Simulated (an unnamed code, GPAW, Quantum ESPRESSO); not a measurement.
# Photoemission of graphene with a substitutional Fe in every 8 sites, part 5 of 10

What would XPS and angle-resolved spectra of graphene with a substitutional Fe in every 8 sites look like?

unnamed code, Quantum ESPRESSO 7.5 and GPAW 26.7.0; DFT, PBEsol, plane-wave PAW, default files, scalar-relativistic (the session's first sound run).

So far, work function, upper face (eV): step 2 (the plain sheet, PBEsol) 4.34; step 3 (relaxing the atoms, PBEsol) 2.94; step 4 (bands, DOS and potential, PBEsol) 2.92; step 5 (with LDA) 3.22.

## (6) Quantum ESPRESSO: self-consistent run

This step: DFT, PBEsol, plane waves, ultrasoft GBRV pseudopotentials, scalar-relativistic (Quantum ESPRESSO 7.5).

The main run's cell is run in Quantum ESPRESSO, with other potentials, to see which digits hang on the program.

Contents of scf.in:

```
&control
  calculation = 'scf'
  prefix = 'pes'
  outdir = './tmp'
  pseudo_dir = './pp'
  tprnfor = .true.
  tefield = .true.
  dipfield = .true.
/
&system
  ibrav = 0
  nat = 8
  ntyp = 3
  ecutwfc = 40.0
  ecutrho = 200.0
  occupations = 'smearing'
  nbnd = 32
  smearing = 'fd'
  degauss = 0.0022
  nspin = 2
  starting_magnetization(1) = 0.188
  starting_magnetization(3) = 0.075
  edir = 3
  emaxpos = 0.98
  eopreg = 0.04
  eamp = 0.0
/
&electrons
  conv_thr = 4.8e-08
  mixing_beta = 0.3
  electron_maxstep = 120
  mixing_mode = 'local-TF'
/
ATOMIC_SPECIES
Fe 55.8450 fe_pbesol_v1.5.uspp.F.UPF
C 12.0110 c_pbesol_v1.2.uspp.F.UPF
C1 12.0110 c_pbesol_v1.2.uspp.F.UPF
CELL_PARAMETERS angstrom
 4.934000000 0.000000000 0.000000000
 -2.467000000 4.272969342 0.000000000
 0.000000000 0.000000000 14.601051540
ATOMIC_POSITIONS crystal
Fe 0.332495100 0.666811491 0.541728160
C 0.665975533 0.333438877 0.475381251
C1 0.334089087 0.167522689 0.474176478
C1 0.159591705 0.839819602 0.481257727
C1 0.159630390 0.320762330 0.481312068
C1 0.831878371 0.665328291 0.474192627
C1 0.831909082 0.167481082 0.474212804
C1 0.678615826 0.839765578 0.481343048
K_POINTS automatic
12 12 1 0 0 0
```

Launch:

```
$ OMP_NUM_THREADS=1 mpirun -n 4 pw.x -nk 4 -in scf.in > scf.out
```

Output:

```text
Program PWSCF v.7.5 starts

     This program is part of the open-source Quantum ESPRESSO suite
     for quantum simulation of materials; please cite
         "P. Giannozzi et al., J. Phys.:Condens. Matter 21 395502 (2009);
         "P. Giannozzi et al., J. Phys.:Condens. Matter 29 465901 (2017);
         "P. Giannozzi et al., J. Chem. Phys. 152 154105 (2020);
          URL
     in publications or presentations arising from this work. More details at

     Parallel version (MPI & OpenMP), running on       4 processor cores
     Number of MPI processes:                 4
     Threads/MPI process:                     1

     MPI processes distributed on     1 nodes
     34792 MiB available memory on the printing compute node when the environment starts

     Current dimensions of program PWSCF are:
     Max number of different atomic species (ntypx) = 10
     Max number of k-points (npk) =  40000
     Max angular momentum in pseudopotentials (lmaxx) =  4
     Presently no symmetry can be used with electric field

     K-points division:     npool     =       4
     Subspace diagonalization in iterative solution of the eigenvalue problem:
     a serial algorithm will be used

     G-vector sticks info
     --------------------
     sticks:   dense  smooth     PW     G-vecs:    dense   smooth      PW
     Sum        1189     955    295                99077    71025   12067

     Using Slab Decomposition

     bravais-lattice index     =            0
     lattice parameter (alat)  =       9.3239  a.u.
     unit-cell volume          =    2077.3499 (a.u.)^3
     number of atoms/cell      =            8
     number of atomic types    =            3
     number of electrons       =        44.00
     number of Kohn-Sham states=           32
     kinetic-energy cutoff     =      40.0000  Ry
     charge density cutoff     =     200.0000  Ry
     scf convergence threshold =      4.8E-08
     mixing beta               =       0.3000
     number of iterations used =            8  local-TF  mixing
     Exchange-correlation= SLA  PW   PSX  PSC
                           (   1   4  10   8   0   0   0)

     celldm(1)=   9.323909  celldm(2)=   0.000000  celldm(3)=   0.000000
     celldm(4)=   0.000000  celldm(5)=   0.000000  celldm(6)=   0.000000

     crystal axes: (cart. coord. in units of alat)
               a(1) = (   1.000000   0.000000   0.000000 )
               a(2) = (  -0.500000   0.866025   0.000000 )
               a(3) = (   0.000000   0.000000   2.959273 )

     reciprocal axes: (cart. coord. in units 2 pi/alat)
               b(1) = (  1.000000  0.577350 -0.000000 )
               b(2) = (  0.000000  1.154701  0.000000 )
               b(3) = (  0.000000 -0.000000  0.337921 )

     PseudoPot. # 1 for Fe read from file:
     ./pp/fe_pbesol_v1.5.uspp.F.UPF
     Pseudo is Ultrasoft + core correction, Zval = 16.0
     Generated by new atomic code, or converted to UPF format
     Using radial grid of  861 points,  6 beta functions with:
                l(1) =   0
                l(2) =   0
                l(3) =   1
                l(4) =   1
                l(5) =   2
                l(6) =   2
     Q(r) pseudized with  8 coefficients,  rinner =    1.000   1.000   1.000
                                                       1.000   1.000

     PseudoPot. # 2 for C  read from file:
     ./pp/c_pbesol_v1.2.uspp.F.UPF
     Pseudo is Ultrasoft + core correction, Zval =  4.0
     Generated by new atomic code, or converted to UPF format
     Using radial grid of  721 points,  4 beta functions with:
                l(1) =   0
                l(2) =   0
                l(3) =   1
                l(4) =   1
     Q(r) pseudized with  8 coefficients,  rinner =    1.100   1.100   1.100

     PseudoPot. # 3 for C  read from file:
     ./pp/c_pbesol_v1.2.uspp.F.UPF
     Pseudo is Ultrasoft + core correction, Zval =  4.0
     Generated by new atomic code, or converted to UPF format
     Using radial grid of  721 points,  4 beta functions with:
                l(1) =   0
                l(2) =   0
                l(3) =   1
                l(4) =   1
     Q(r) pseudized with  8 coefficients,  rinner =    1.100   1.100   1.100

     atomic species   valence    mass     pseudopotential
     Fe               16.00    55.84500     Fe( 1.00)
     C                 4.00    12.01100     C ( 1.00)
     C1                4.00    12.01100     C ( 1.00)

     Starting magnetic structure
     atomic species   magnetization
     Fe              0.188
     C               0.000
     C1              0.075

     No symmetry found

   Cartesian axes

     site n.     atom                  positions (alat units)
         1        Fe     tau(   1) = (  -0.0009106   0.5774757   1.6031214  )
         2        C      tau(   2) = (   0.4992561   0.2887665   1.4067828  )
         3        C1     tau(   3) = (   0.2503277   0.1450789   1.4032175  )
         4        C1     tau(   4) = (  -0.2603181   0.7273051   1.4241729  )
         5        C1     tau(   5) = (  -0.0007508   0.2777883   1.4243337  )
         6        C1     tau(   6) = (   0.4992142   0.5761912   1.4032653  )
         7        C1     tau(   7) = (   0.7481685   0.1450429   1.4033250  )
         8        C1     tau(   8) = (   0.2587330   0.7272583   1.4244253  )

     number of k points=    74  Fermi-Dirac smearing, width (Ry)=  0.0022
                       cart. coord. in units 2pi/alat
        k(    1) = (   0.0000000   0.0000000   0.0000000), wk =   0.0069444
        k(    2) = (   0.0000000   0.0962250   0.0000000), wk =   0.0138889
        k(    3) = (   0.0000000   0.1924501   0.0000000), wk =   0.0138889
        k(    4) = (   0.0000000   0.2886751   0.0000000), wk =   0.0138889
        k(    5) = (   0.0000000   0.3849002   0.0000000), wk =   0.0138889
        k(    6) = (   0.0000000   0.4811252   0.0000000), wk =   0.0138889
        k(    7) = (   0.0000000  -0.5773503   0.0000000), wk =   0.0069444
        k(    8) = (   0.0833333   0.0481125   0.0000000), wk =   0.0138889
        k(    9) = (   0.0833333   0.1443376   0.0000000), wk =   0.0138889
        k(   10) = (   0.0833333   0.2405626   0.0000000), wk =   0.0138889
        k(   11) = (   0.0833333   0.3367877   0.0000000), wk =   0.0138889
        k(   12) = (   0.0833333   0.4330127   0.0000000), wk =   0.0138889
        k(   13) = (   0.0833333   0.5292377   0.0000000), wk =   0.0138889
        k(   14) = (   0.0833333  -0.5292377   0.0000000), wk =   0.0138889
[...]
Davidson diagonalization with overlap
     ethr =  1.54E-07,  avg # of iterations =  1.5

     negative rho (up, down):  9.562E-04 9.536E-04

[...]

     total energy              =    -330.10829893 Ry
     estimated scf accuracy    <       0.00002637 Ry

     total magnetization       =    -0.00 Bohr mag/cell
     absolute magnetization    =     0.01 Bohr mag/cell

     iteration # 16     ecut=    40.00 Ry     beta= 0.30
     Davidson diagonalization with overlap
     ethr =  5.99E-08,  avg # of iterations =  1.1

     negative rho (up, down):  1.245E-03 1.242E-03

[...]

     total energy              =    -330.10830516 Ry
     estimated scf accuracy    <       0.00001308 Ry

     total magnetization       =    -0.00 Bohr mag/cell
     absolute magnetization    =     0.01 Bohr mag/cell

     iteration # 17     ecut=    40.00 Ry     beta= 0.30
     Davidson diagonalization with overlap
     ethr =  2.97E-08,  avg # of iterations =  2.0

     negative rho (up, down):  1.313E-03 1.310E-03

[...]

     total energy              =    -330.10830789 Ry
     estimated scf accuracy    <       0.00000204 Ry

     total magnetization       =    -0.00 Bohr mag/cell
     absolute magnetization    =     0.00 Bohr mag/cell

     iteration # 18     ecut=    40.00 Ry     beta= 0.30
     Davidson diagonalization with overlap
     ethr =  4.64E-09,  avg # of iterations =  1.0

     negative rho (up, down):  1.305E-03 1.303E-03

     Adding external electric field

     Computed dipole along edir(3) :
        Dipole                0.3958 Ry au,          1.0060 Debye
        Dipole field          0.0024 Ry au,

        Potential amp.       -0.1268 Ry
        Total length         26.4883 bohr

     Adding external electric field

     Computed dipole along edir(3) :
        Dipole                0.3958 Ry au,          1.0060 Debye
        Dipole field          0.0024 Ry au,

        Potential amp.       -0.1268 Ry
        Total length         26.4883 bohr

     total energy              =    -330.10830842 Ry
     estimated scf accuracy    <       0.00000085 Ry

     total magnetization       =    -0.00 Bohr mag/cell
     absolute magnetization    =     0.00 Bohr mag/cell

     iteration # 19     ecut=    40.00 Ry     beta= 0.30
     Davidson diagonalization with overlap
     ethr =  1.93E-09,  avg # of iterations =  2.0

     negative rho (up, down):  1.316E-03 1.315E-03

     Adding external electric field

     Computed dipole along edir(3) :
        Dipole                0.3966 Ry au,          1.0081 Debye
        Dipole field          0.0024 Ry au,

        Potential amp.       -0.1271 Ry
        Total length         26.4883 bohr

     Adding external electric field

     Computed dipole along edir(3) :
        Dipole                0.3966 Ry au,          1.0081 Debye
        Dipole field          0.0024 Ry au,

        Potential amp.       -0.1271 Ry
        Total length         26.4883 bohr

     total energy              =    -330.10830854 Ry
     estimated scf accuracy    <       0.00000023 Ry

     total magnetization       =    -0.00 Bohr mag/cell
     absolute magnetization    =     0.00 Bohr mag/cell

     iteration # 20     ecut=    40.00 Ry     beta= 0.30
     Davidson diagonalization with overlap
     ethr =  5.34E-10,  avg # of iterations =  1.6

     negative rho (up, down):  1.331E-03 1.330E-03

     Adding external electric field

     Computed dipole along edir(3) :
        Dipole                0.3965 Ry au,          1.0079 Debye
        Dipole field          0.0024 Ry au,

        Potential amp.       -0.1271 Ry
        Total length         26.4883 bohr

     Adding external electric field

     Computed dipole along edir(3) :
        Dipole                0.3965 Ry au,          1.0079 Debye
        Dipole field          0.0024 Ry au,

        Potential amp.       -0.1271 Ry
        Total length         26.4883 bohr

     total energy              =    -330.10830859 Ry
     estimated scf accuracy    <       0.00000006 Ry

     total magnetization       =    -0.00 Bohr mag/cell
     absolute magnetization    =     0.00 Bohr mag/cell

     iteration # 21     ecut=    40.00 Ry     beta= 0.30
     Davidson diagonalization with overlap
     ethr =  1.43E-10,  avg # of iterations =  1.6

     negative rho (up, down):  1.360E-03 1.359E-03

     Adding external electric field

     Computed dipole along edir(3) :
        Dipole                0.3958 Ry au,          1.0059 Debye
        Dipole field          0.0024 Ry au,

        Potential amp.       -0.1268 Ry
        Total length         26.4883 bohr

     Adding external electric field

     Computed dipole along edir(3) :
        Dipole                0.3958 Ry au,          1.0059 Debye
        Dipole field          0.0024 Ry au,

        Potential amp.       -0.1268 Ry
        Total length         26.4883 bohr

     Magnetic moment per site  (integrated on atomic sphere of radius R)
     atom   1 (R=0.144)  charge= 12.5523  magn= -0.0002
     atom   2 (R=0.119)  charge=  1.6913  magn=  0.0000
     atom   3 (R=0.117)  charge=  1.6712  magn=  0.0000
     atom   4 (R=0.117)  charge=  1.6373  magn=  0.0000
     atom   5 (R=0.117)  charge=  1.6375  magn=  0.0000
     atom   6 (R=0.117)  charge=  1.6711  magn=  0.0000
     atom   7 (R=0.117)  charge=  1.6710  magn=  0.0000
     atom   8 (R=0.117)  charge=  1.6375  magn=  0.0000

     End of self-consistent calculation

     Number of k-points >= 100: set verbosity='high' to print the bands.

     the Fermi energy is    -0.8660 ev

!    total energy              =    -330.10830866 Ry
     estimated scf accuracy    <       0.00000003 Ry
     smearing contrib. (-TS)   =      -0.00012832 Ry
     internal energy E=F+TS    =    -330.10818034 Ry

     The total energy is F=E-TS. E is the sum of the following terms:
     one-electron contribution =   -1267.92067341 Ry
     hartree contribution      =     638.61386011 Ry
     xc contribution           =     -54.23399168 Ry
     ewald contribution        =     353.43167717 Ry
     electric field correction =       0.00094747 Ry

     total magnetization       =    -0.00 Bohr mag/cell
     absolute magnetization    =     0.00 Bohr mag/cell

     convergence has been achieved in  21 iterations

     negative rho (up, down):  1.360E-03 1.359E-03

     Forces acting on atoms (cartesian axes, Ry/au):

     atom    1 type  1   force =     0.00007727   -0.00002787   -0.00052927
     atom    2 type  2   force =    -0.00000958    0.00001161    0.00005497
     atom    3 type  3   force =     0.00055998    0.00033724    0.00008766
     atom    4 type  3   force =     0.00085874   -0.00051923    0.00012601
     atom    5 type  3   force =    -0.00004666    0.00095741    0.00008319
     atom    6 type  3   force =     0.00000966   -0.00067965    0.00006234
     atom    7 type  3   force =    -0.00061466    0.00036289    0.00006257
     atom    8 type  3   force =    -0.00083476   -0.00044239    0.00005253

     Total force =     0.002133     Total SCF correction =     0.000145

     XML data file, charge density, pseudopotentials, collected wavefunctions

     Called by init_run:

     Called by electrons:

     Called by c_bands:

     Called by *egterg:

     Called by h_psi:

     General routines

     Parallel routines

=------------------------------------------------------------------------------=
   JOB DONE.
=------------------------------------------------------------------------------=
```

Numbers from this step:

```
free energy  : -4491.3523 eV
Fermi energy : -0.8660 eV
```

## (7) Quantum ESPRESSO: planar potential

pp.x writes the bare plus Hartree potential and average.x takes its planar mean, whose flat part in the vacuum is the vacuum level.

Contents of pp.in:

```
&inputpp
  prefix = 'pes'
  outdir = './tmp'
  filplot = 'v.dat'
  plot_num = 11
/
```

Contents of average.in:

```
1
v.dat
1.0
400
3
3.779
```

Launch:

```
$ OMP_NUM_THREADS=1 pp.x -in pp.in > pp.out
$ OMP_NUM_THREADS=1 average.x < average.in > average.out
```

Output:

```text
[banner, memory and clock lines left out]
Program POST-PROC v.7.5 starts

          URL

     ./tmp/pes.save/

     IMPORTANT: XC functional enforced from input :
     Exchange-correlation= PBESOL
                           (   1   4  10   8   0   0   0)
     Any further DFT definition will be discarded
     Please, verify this is what you really want

     G-vector sticks info

     Check: negative core charge=   -0.000008

     negative rho (up, down):  1.360E-03 1.359E-03

     Adding external electric field

     Computed dipole along edir(3) :
        Dipole                0.3958 Ry au,          1.0059 Debye
        Dipole field          0.0024 Ry au,

        Potential amp.       -0.1268 Ry
        Total length         26.4883 bohr

     Adding external electric field

     Computed dipole along edir(3) :
        Dipole                0.3958 Ry au,          1.0059 Debye
        Dipole field          0.0024 Ry au,

        Potential amp.       -0.1268 Ry
        Total length         26.4883 bohr

     Calling punch_plot, plot_num =  11

     Adding external electric field

     Computed dipole along edir(3) :
        Dipole                0.3958 Ry au,          1.0059 Debye
        Dipole field          0.0024 Ry au,

        Potential amp.       -0.1268 Ry
        Total length         26.4883 bohr

     Writing data to file  v.dat
     Message from routine chdens:
     namelist plot not found or invalid, exiting
```

Numbers from this step:

```yaml
work_function_upper_face: 2.973 eV
work_function_lower_face: 4.771 eV
```

From the Fermi level. The planar mean, electrostatic potential by z:

```
z (Å)  planar mean, electrostatic potential (eV)
  0.0                                       3.87
  0.5                                       4.77
  1.0                                       4.77
  1.5                                       4.77
  2.0                                       4.77
  2.5                                       4.77
  3.0                                       4.77
  3.5                                       4.77
  4.0                                       4.77
  4.5                                       4.76
  5.0                                       4.69
  5.5                                       4.34
  6.0                                       2.37
  6.5                                      -8.37
  7.0                                      -24.7
  7.5                                      -10.6
  8.0                                      -5.34
  8.5                                     0.0942
  9.0                                       2.21
  9.5                                       2.72
 10.0                                       2.89
 10.5                                       2.94
 11.0                                       2.96
 11.5                                       2.97
 12.0                                       2.97
 12.5                                       2.97
 13.0                                       2.97
 13.5                                       2.97
 14.0                                       2.97
 14.5                                       3.56
```

(Continued in part 6 of 10.)

[Logs are printed without paths, hosts, clocks, repeated set-up lines and the standing remarks that a program may print on its own settings, such as how far it seeks lower states.]

[Hosts, paths, dates, database ids (printed as entryN), source tags and the programs' standing remarks are cut or masked in the printed files.]

[Maps of the electrostatic potential energy from the unnamed code leave out the sawtooth potential of an applied field or a dipole correction, so their vacuum need not be flat; work functions include it.]
